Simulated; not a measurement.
## What other settings do to the phonons of (MgO)2(LiF)1 [001] superlattice, started as rocksalt type

Wanted: the effect of changed and faulty phonon settings on (MgO)2(LiF)1 [001] superlattice, started as rocksalt type.

Calculated with an electronic-structure code; DFT LDA, scalar-relativistic, plane waves, PAW.

The structure was built from a prototype and need not be the compound's stable phase.

## Step 1: The structure

It takes space group I4/mmm (No. 139, tetragonal). Conventional cell: a = 2.901 Å, b = 2.901 Å, c = 12.304 Å, α = 90.00°, β = 90.00°, γ = 90.00°. Nearest to F lie 2 Mg at 2.05 Å and 4 Li at 2.05 Å. Nearest to Li lie 2 O at 2.01 Å and 4 F at 2.05 Å. Nearest to Mg lie 1 F at 2.05 Å and 5 O at 2.05 to 2.09 Å. Nearest to O lie 1 Li at 2.01 Å and 5 Mg at 2.05 to 2.09 Å. Farther neighbours and most contacts between anions are not listed.

Structure file:

```cif
data_structure
_symmetry_space_group_name_H-M 'I4/mmm'
_symmetry_Int_Tables_number 139
_cell_length_a 2.9006
_cell_length_b 2.9006
_cell_length_c 12.3035
_cell_angle_alpha 90.000
_cell_angle_beta 90.000
_cell_angle_gamma 90.000
_cell_volume 103.51
loop_
_atom_site_label
_atom_site_type_symbol
_atom_site_symmetry_multiplicity
_atom_site_Wyckoff_symbol
_atom_site_fract_x
_atom_site_fract_y
_atom_site_fract_z
_atom_site_occupancy
F1 F 2 b 0.50000 0.50000 0.00000 1
Li1 Li 2 a 0.00000 0.00000 0.00000 1
Mg1 Mg 4 e 0.50000 0.50000 0.16641 1
O1 O 4 e 0.00000 0.00000 0.16337 1
```

## Step 2: Linear response at the zone centre

The cell comes from relaxations at this level that are not shown. The zone centre is the only wavevector solved here; it holds the modes that light can see, as far as symmetry allows. The response to a homogeneous field gives the Born charges and the dielectric tensor, and its change with displacement the Raman tensors.

Contents of input.yaml:

```yaml
crystal:
  lattice:
    - [2.0510246597, 2.0510246597, 0.0]
    - [-2.0510246597, 2.0510246597, 0.0]
    - [2.0510246597, 0.0, 6.1517689478]
  atoms:
    - { symbol: F, position: [0.1666666667, 0.8333333333, 0.6666666667] }
    - { symbol: Li, position: [0.6666666667, 0.3333333333, 0.6666666667] }
    - { symbol: Mg, position: [0.0002540397, -0.0002540397, -0.0005080794] }
    - { symbol: Mg, position: [0.3330792936, 0.6669207064, 0.3338414128] }
    - { symbol: O, position: [0.5032921946, 0.4967078054, -0.0065843892] }
    - { symbol: O, position: [0.8300411387, 0.1699588613, 0.3399177226] }
kpoints:
  mp_grid: { grid: [8, 8, 8] }
hamiltonian:
  xc: lda
scf:
  occupations: { method: fixed }
output:
  eigenvalues: true
phonons:
  method: dfpt
  dielectric: true
  rigid_motions: translations
  raman: true
```

Launch:

```bash
$ dft run input.yaml --threads 8 --pin off --max-ram 14336MiB --backend cpu --events-out ev --progress --plain --runs-dir out
```

Numbers of over 12 decimals in the logs are rounded to 6 here.

The program printed:

```text
Warning: crystal.symmetry: narrowed to the stabiliser of the run's FFT grids — unitary ops 16 → 4. A phonons.method: dfpt run fills in the rows of the dynamical matrix that it does not solve by its symmetry operations, which is exact only for operations that map its FFT grids onto themselves: filled in by any other, the frequencies could depend on the order in which like atoms are typed, or, by more than the grids' own error, on where the crystal sits among the grids' points. Excluded: 12 operations. The run can therefore solve more perturbations, solve them on more k-points, or both, and cost more. [rest of the remark cut]
Engine: dft, x86_64-unknown-linux-gnu
Pseudopotentials: kind: paw
Pseudopotential: F, paw, valence charge 7, recommended cutoff 420 eV (normal), F.paw
Pseudopotential: Li, paw, valence charge 3, recommended cutoff 420 eV (normal), Li.paw
Pseudopotential: Mg, paw, valence charge 10, recommended cutoff 420 eV (normal), Mg.paw
Pseudopotential: O, paw, valence charge 6, recommended cutoff 420 eV (normal), O.paw
Functional definition: SPW92
  exchange = slater_x
  correlation = pw_c
Crystal: 6 atoms, lattice volume = 51.757 Å³
Basis set: ecut = 420 eV, 977 PW (Γ), exchange–correlation on 48×48×90 points (8 copies of the dense FFT grid, shifted against one another)
Bands: 27, of which v1, the nominal top of the filled ones, is band 21 counted from 1 (20 counted from 0)
Symmetry: 16 space group operations
k-points: 260 of 512 (irreducible under 1 space group operation, time reversal used)
Non-local potential: F, projectors of the file, l = 0: 2, l = 1: 2, l = 2: 1
Non-local potential: Li, projectors of the file, l = 0: 3, l = 1: 2, l = 2: 1
Non-local potential: Mg, projectors of the file, l = 0: 3, l = 1: 2, l = 2: 1
Non-local potential: O, projectors of the file, l = 0: 2, l = 1: 2, l = 2: 1
PAW form: soft (Blöchl's): semilocal exchange-correlation on the pseudo side does not see the compensation charge
PAW frozen core: F, regenerated for the run's functional, and the local potential with it (the file was generated under x = pbe(κ = 0.804, μ = 0.219515), c = pbe(β = 0.066725))
PAW frozen core: Mg, regenerated for the run's functional, and the local potential with it (the file was generated under x = pbe(κ = 0.804, μ = 0.219515), c = pbe(β = 0.066725))
PAW frozen core: O, regenerated for the run's functional, and the local potential with it (the file was generated under x = pbe(κ = 0.804, μ = 0.219515), c = pbe(β = 0.066725))
PAW one-centre angular grid: F, 110 points (default); XC on 64 Gauss nodes
PAW one-centre angular grid: Li, 110 points (default); XC on 64 Gauss nodes
PAW one-centre angular grid: Mg, 110 points (default); XC on 64 Gauss nodes
PAW one-centre angular grid: O, 110 points (default); XC on 64 Gauss nodes
Initial density: superposition of atomic densities (neutral atoms: chi_scale 0, normalization atom), corrected by the library's trained network
Initial wavefunctions: pseudopotential atomic-orbital guess
Functional: x = slater, c = lda
SCF iter   1: F=—  HF=-5918.663510 eV  |F-HF|=—  |Δ(HF+E_count)|=         —  Δρ=2.03e-2  dr2=1.86e-1  ethr=1.77e-3  ⟨swp⟩=5.0  Hψ=29187  notcnv=0  defer=1019
preconditioner: auto → none  [insulator: Δε(μ)=5.209 eV  Ē_g=17.233 eV  n_scr=12 (ndim 8)  ℏωp=25.3 eV  f_vac=0.000  ε∞_Penn≈3.2]
SCF iter   2: F=—  HF=-5918.606255 eV  |F-HF|=—  |Δ(HF+E_count)|=   5.73e-2  Δρ=1.06e-2  dr2=3.27e-2  ethr=4.44e-4  ⟨swp⟩=2.0  Hψ=12461  notcnv=0  defer=1015
SCF iter   3: F=—  HF=-5918.594774 eV  |F-HF|=—  |Δ(HF+E_count)|=   1.15e-2  Δρ=2.23e-3  dr2=1.56e-3  ethr=7.78e-5  ⟨swp⟩=2.0  Hψ=10032  notcnv=0  defer=1040
SCF iter   4: F=—  HF=-5918.593820 eV  |F-HF|=—  |Δ(HF+E_count)|=   9.54e-4  Δρ=1.06e-3  dr2=3.45e-4  ethr=3.72e-6  ⟨swp⟩=2.0  Hψ=12180  notcnv=0  defer=1040
SCF iter   5: F=—  HF=-5918.593705 eV  |F-HF|=—  |Δ(HF+E_count)|=   1.15e-4  Δρ=2.23e-4  dr2=1.03e-5  ethr=8.21e-7  ⟨swp⟩=2.0  Hψ=11747  notcnv=0  defer=859
SCF iter   6: F=—  HF=-5918.593698 eV  |F-HF|=—  |Δ(HF+E_count)|=   7.13e-6  Δρ=5.34e-5  dr2=1.26e-6  ethr=2.46e-8  ⟨swp⟩=2.0  Hψ=11703  notcnv=0  defer=307
SCF iter   7: F=—  HF=-5918.593698 eV  |F-HF|=—  |Δ(HF+E_count)|=   5.89e-7  Δρ=1.04e-5  dr2=2.68e-8  ethr=3.00e-9  ⟨swp⟩=2.2  Hψ=9689  notcnv=0  defer=300
SCF iter   8: F=—  HF=-5918.593698 eV  |F-HF|=—  |Δ(HF+E_count)|=   5.74e-9  Δρ=2.72e-6  dr2=1.62e-9  ethr=6.38e-11  ⟨swp⟩=2.0  Hψ=11100  notcnv=0  defer=300
SCF iter   9: F=-5918.593698 eV  HF=-5918.593698 eV  |F-HF|=2.09e-11  |Δ(HF+E_count)|=   1.64e-9  Δρ=3.51e-7  dr2=2.50e-11  ethr=1.00e-12  ⟨swp⟩=10.0  Hψ=46274  notcnv=0
SCF 1 converged in 9 iterations: F = -5918.593698 eV  dr2 = 2.50e-11
  greatest PAW one-centre occupation: 1.001 electrons in one spin orbital (limit 2), on the Mg atom at site 3 (counted from 0), in its partial waves of l = 1
NSCF: frozen V_eff on 3 k-points
DFPT response loops at Γ: preconditioner auto → none (the input reference at scf.mixing.eps_inf says where Resta's filter doesn't serve); β = 0.50; Broyden in place of MSR1
── the response to a field inside a basis, on 10×10×8 k-points: an SCF that follows is theirs, and a resumed run solves both again ──
Bands: 22, of which v1, the nominal top of the filled ones, is band 21 counted from 1 (20 counted from 0)
k-points: 220 of 800 (irreducible under 4 space group operations)
Initial density: handed on by an earlier stage of this run
Initial wavefunctions: pseudopotential atomic-orbital guess (no wavefunctions were taken with the density)
Eigensolver: Dense (220 Hₖ)
SCF iter   1: F=—  HF=-5918.592719 eV  |F-HF|=—  |Δ(HF+E_count)|=         —  Δρ=8.54e-4  dr2=6.64e-5  ethr=1.00e-1
preconditioner: auto → none  [insulator: Δε(μ)=5.722 eV  Ē_g=14.672 eV  n_scr=12 (ndim 8)  ℏωp=25.3 eV  f_vac=0.000  ε∞_Penn≈4.0]
SCF iter   2: F=—  HF=-5918.592693 eV  |F-HF|=—  |Δ(HF+E_count)|=   2.63e-5  Δρ=3.41e-4  dr2=2.12e-5  ethr=1.58e-7
SCF iter   3: F=—  HF=-5918.592688 eV  |F-HF|=—  |Δ(HF+E_count)|=   4.85e-6  Δρ=1.76e-4  dr2=3.10e-6  ethr=5.05e-8
SCF iter   4: F=—  HF=-5918.592687 eV  |F-HF|=—  |Δ(HF+E_count)|=   1.25e-6  Δρ=1.22e-5  dr2=3.33e-8  ethr=7.38e-9
SCF iter   5: F=—  HF=-5918.592687 eV  |F-HF|=—  |Δ(HF+E_count)|=   1.27e-9  Δρ=7.17e-6  dr2=1.60e-8  ethr=7.93e-11
SCF iter   6: F=—  HF=-5918.592687 eV  |F-HF|=—  |Δ(HF+E_count)|=   3.14e-9  Δρ=2.01e-6  dr2=1.37e-9  ethr=3.82e-11
SCF iter   7: F=-5918.592687 eV  HF=-5918.592687 eV  |F-HF|=2.55e-11  |Δ(HF+E_count)|=  2.99e-10  Δρ=4.10e-7  dr2=4.75e-11  ethr=3.25e-12
SCF 1 converged in 7 iterations: F = -5918.592687 eV  dr2 = 4.75e-11
DFPT response loops at Γ: mixed as the last ones told, above
DFPT response loops at Γ: mixed as the last ones told, above
SCF converged after 9 iterations
Free energy (F): -5918.593698 eV
Harris-Foulkes:  -5918.593698 eV  (|F-HF|=2.09e-11)
Internal energy: -5918.593698 eV  (E = F + TS)
E sigma→0 (E₀):  -5918.593698 eV
Fermi energy:    6.731520 eV
--- Per-component energies (eV) ---
  E_band       = -705.647966
  E_kinetic    = 740.947628
  E_local      = -3995.488220  (includes V_loc(G=0)·N_el)
  E_nonlocal   = 334.260621
  E_hartree    = 1403.373253
  E_xc         = -297.834548
  E_vxc        = -384.892752  (∫ρ·V_xc dr)
  E_paw        = -1042.281005  (= ΣΔE_a)
  E_vpaw       = -207.228976  (= ΣTr[D̂ρ^β])
  E_aug_tail   = 0.007322  (compensation charges beyond the density's cutoff)
  E_ewald      = -3062.186803
  E_core_change = 0.608053  (= ΣΔE_core)
  E_smearing   = -0.000000  (= −TS)
  E_closure    = 0.000000  (closes the sum)
  Σ components = -5918.593698   (vs F -5918.593698, Δ=0.00e0)
--- Band table (eV; the first three rows and the last of 260) ---
  k-point 0: bands = [... 17 lower, 6.0133, 6.2230, 6.7315, 6.7315, 12.1938, 16.2863, 17.0757, 17.3587, ... 2 higher]
  k-point 1: bands = [... 17 lower, 6.0210, 6.1562, 6.7228, 6.7228, 12.3143, 15.9414, 17.0026, 17.6303, ... 2 higher]
  k-point 2: bands = [... 17 lower, 6.0420, 6.0420, 6.7009, 6.7009, 12.6506, 15.3011, 16.8605, 18.0543, ... 2 higher]
  k-point 259: bands = [... 17 lower, 4.6411, 4.9791, 5.6080, 5.7686, 16.6762, 16.7994, 17.4784, 18.1657, ... 2 higher]
--- Phonons (Γ-DFPT): 12 representative perturbations + reference, on 260 of 512 k-points (Σ response iterations 42) ---
  ASR residual: 1.576e-4 → 0.000e0 eV/Å²; symmetrization residual: 1.732e-6 eV/Å²
  The last average, over the group as it would stand without the narrowing to the FFT grids, took up to 3.036e-7 eV/Å² of the zone centre's force constants
  ASR residual per site (eV/Å²): 7.90e-5 5.04e-5 1.58e-4 1.58e-4 8.65e-5 8.65e-5
  Γ frequencies (cm⁻¹): 0.00 0.00 0.00 220.84 220.84 248.64 248.64 286.87 286.87 364.57 381.46 398.09 457.51 457.51 476.93 476.93 543.27 545.73
  ε∞ (high-frequency dielectric tensor):
        2.850485     0.000000     0.000000
        0.000000     2.850485     0.000000
        0.000000     0.000000     2.761447
  ε⁰ (static dielectric tensor: ions relaxed, cell fixed):
       10.201595     0.000000     0.000000
        0.000000    10.201595     0.000000
        0.000000     0.000000     9.164307
  ε⁰ − ε∞ (ionic part):
        7.351110     0.000000     0.000000
        0.000000     7.351110     0.000000
        0.000000     0.000000     6.402860
  softest optical mode at Γ: 220.84 cm⁻¹; the repairs (sum rule, projections) moved no ω² at Γ by more than (1.85 cm⁻¹)²
  Born effective charges Z* (e; rows j = field, columns β = displacement):
    site 0:
        -1.08968    0.00000    0.00000
         0.00000   -1.08968    0.00000
         0.00000    0.00000   -1.51504
    site 1:
         1.02681    0.00000    0.00000
         0.00000    1.02681    0.00000
         0.00000    0.00000    1.20240
    site 2:
         1.97170    0.00000    0.00000
        -0.00000    1.97170    0.00000
         0.00000    0.00000    1.80400
    site 3:
         1.97170    0.00000   -0.00000
        -0.00000    1.97170    0.00000
         0.00000    0.00000    1.80400
    site 4:
        -1.94026   -0.00000    0.00000
        -0.00000   -1.94026    0.00000
        -0.00000    0.00000   -1.64769
    site 5:
        -1.94026   -0.00000   -0.00000
         0.00000   -1.94026    0.00000
         0.00000    0.00000   -1.64769
  Z* charge neutrality: 2.367e-3 e pre-enforcement
  solved inside a basis spanned on kpoints, on 10×10×8 k-points: ε∞ is read to err by 6.5e-3, Z* by 1.1e-2 e (field_mesh: kpoints solves on kpoints); Z* is corrected for what the basis lacks
  Raman tensors (in the event stream and the table raman_tensors.tsv): an entry may err by 1.3e-2 Å², one of the second-order susceptibility by 2.5e-20 pm/V (basis, points and sum rule); their sum over the sites missed zero by 2.776e-17 Å² ahead of its enforcement
  optical modes at Γ without the LO–TO term, one row a degenerate level:
      ω (cm⁻¹)  modes    IR ((D/Å)²/amu)  static Raman (Å⁴/amu)  depolarisation
        220.84      2             6.2763                 0.0000               —
        248.64      2             0.0000                 0.0081           0.750
        286.87      2             4.9567                 0.0000               —
        364.57      1            15.7866                 0.0000               —
        381.46      1             0.0000                 1.2664           0.042
        398.09      1             5.7846                 0.0000               —
        457.51      2            35.1360                 0.0000               —
        476.93      2             0.0000                 0.1149           0.750
        543.27      1             0.0305                 0.0000               —
        545.73      1             0.0000                 0.0480           0.224
  optical modes at Γ + LO–TO along q̂ = [1.0000, 0.0000, 0.0000]:
      ω (cm⁻¹)  modes    IR ((D/Å)²/amu)  static Raman (Å⁴/amu)  depolarisation
        220.84      1             3.1382                 0.0000               —
        243.76      1             0.1441                 0.0000               —
        248.64      2             0.0000                 0.0081           0.750
        286.87      1             2.4783                 0.0000               —
        312.38      1             0.3590                 0.0000               —
        364.57      1            15.7866                 0.0000               —
        381.46      1             0.0000                 1.2664           0.042
        398.09      1             5.7846                 0.0000               —
        457.51      1            17.5680                 0.0000               —
        476.93      2             0.0000                 0.1149           0.750
        543.27      1             0.0305                 0.0000               —
        545.73      1             0.0000                 0.0480           0.224
        720.11      1            22.6814                 0.0000               —
  optical modes at Γ + LO–TO along q̂ = [0.0000, 1.0000, 0.0000]:
      ω (cm⁻¹)  modes    IR ((D/Å)²/amu)  static Raman (Å⁴/amu)  depolarisation
        220.84      1             3.1382                 0.0000               —
        243.76      1             0.1441                 0.0000               —
        248.64      2             0.0000                 0.0081           0.750
        286.87      1             2.4783                 0.0000               —
        312.38      1             0.3590                 0.0000               —
        364.57      1            15.7866                 0.0000               —
        381.46      1             0.0000                 1.2664           0.042
        398.09      1             5.7846                 0.0000               —
        457.51      1            17.5680                 0.0000               —
        476.93      2             0.0000                 0.1149           0.750
        543.27      1             0.0305                 0.0000               —
        545.73      1             0.0000                 0.0480           0.224
        720.11      1            22.6814                 0.0000               —
  optical modes at Γ + LO–TO along q̂ = [0.0000, 0.0000, 1.0000]:
      ω (cm⁻¹)  modes    IR ((D/Å)²/amu)  static Raman (Å⁴/amu)  depolarisation
        220.84      2             6.2763                 0.0000               —
        248.64      2             0.0000                 0.0081           0.750
        286.87      2             4.9567                 0.0000               —
        381.46      1             0.0000                 1.2664           0.042
        388.86      1             0.0287                 0.0000               —
        457.51      2            35.1360                 0.0000               —
        476.93      2             0.0000                 0.1149           0.750
        542.88      1             0.0256                 0.0000               —
        545.73      1             0.0000                 0.0480           0.224
        680.41      1            21.5474                 0.0000               —
```

The job ended after 1.8 min (8 threads of AMD EPYC 9R45, shared host; peak memory 3 GiB; 13 min of CPU time).

The column dr2 measures how far the density is from self-consistency, as an energy; F and HF (Harris–Foulkes) agree once it is small.

Numbers from this step:

| Quantity | Value |
| --- | --- |
| gap on the k-mesh | 5.462 eV |
| volume per atom | 8.626 Å³ |
| sum-rule residual before enforcement | 1.58e-4 eV/Å² |
| miss of the charge sum rule | 0.002367 e |
| estimated error of the dielectric tensor | 0.006481 |
| estimated error of the Born charges | 0.01101 e |
| point group | 4/mmm |
| highest optical mode at the zone centre (no LO-TO term) | 545.7 cm⁻¹ |
| lowest optical zone-centre mode | 220.8 cm⁻¹ |
| mean high-frequency dielectric constant | 2.821 |
| largest Born charge (third of the trace) | 1.916 e |
| mean static dielectric constant | 9.856 |
| top of the zone-centre spectrum with the field | 720.1 cm⁻¹ |

Without the LO-TO term. Patterns of degenerate modes are one choice out of their space. The modes at Γ (shares of kinetic energy by element, %):

| mode | frequency (cm⁻¹) | symmetry | F % | Li % | Mg % | O % |
| --- | --- | --- | --- | --- | --- | --- |
| 1 | 0.0 | acoustic | 18 | 7 | 46 | 30 |
| 2 | 0.0 | acoustic | 18 | 7 | 46 | 30 |
| 3 | 0.0 | acoustic | 18 | 7 | 46 | 30 |
| 4 | 220.8 | Eu | 81 | 3 | 13 | 3 |
| 5 | 220.8 | Eu | 81 | 3 | 13 | 3 |
| 6 | 248.6 | Eg | 0 | 0 | 72 | 28 |
| 7 | 248.6 | Eg | 0 | 0 | 72 | 28 |
| 8 | 286.9 | Eu | 0 | 91 | 6 | 2 |
| 9 | 286.9 | Eu | 0 | 91 | 6 | 2 |
| 10 | 364.6 | A2u | 47 | 2 | 40 | 11 |
| 11 | 381.5 | A1g | 0 | 0 | 74 | 26 |
| 12 | 398.1 | A2u | 16 | 50 | 0 | 34 |
| 13 | 457.5 | Eu | 1 | 0 | 35 | 64 |
| 14 | 457.5 | Eu | 1 | 0 | 35 | 64 |
| 15 | 476.9 | Eg | 0 | 0 | 28 | 72 |
| 16 | 476.9 | Eg | 0 | 0 | 28 | 72 |
| 17 | 543.3 | A2u | 20 | 42 | 14 | 25 |
| 18 | 545.7 | A1g | 0 | 0 | 26 | 74 |

Displacements in mode 5 (220.8 cm⁻¹), the largest set to 1:
```
F1   1.00  0.00  0.00
Li2 -0.29  0.00  0.00
Mg3 -0.25  0.00  0.00
Mg4 -0.25  0.00  0.00
O5  -0.15  0.00  0.00
O6  -0.15  0.00  0.00
```

Displacements in mode 14 (457.5 cm⁻¹), the largest set to 1:
```
F1  -0.13  0.00  0.00
Li2 -0.06  0.00  0.00
Mg3 -0.60  0.00  0.00
Mg4 -0.60  0.00  0.00
O5   1.00  0.00  0.00
O6   1.00  0.00  0.00
```

Before it was imposed, the acoustic sum rule was missed by 1.6e-4 eV/Å² and the charge sum rule by 0.0024 e. Small misses are needed for a sound result but don't prove that mesh and cutoff are converged. The lowest optical mode is real, 221 cm⁻¹.

(Part 1 of 2 ends here.)

[Logs are printed without paths, hosts, clocks, repeated set-up lines and the standing remarks that a program may print on its own settings, such as how far it seeks lower states.]

[Hosts, paths, dates, database ids (printed as entryN), source tags and the programs' standing remarks are cut or masked in the printed files.]
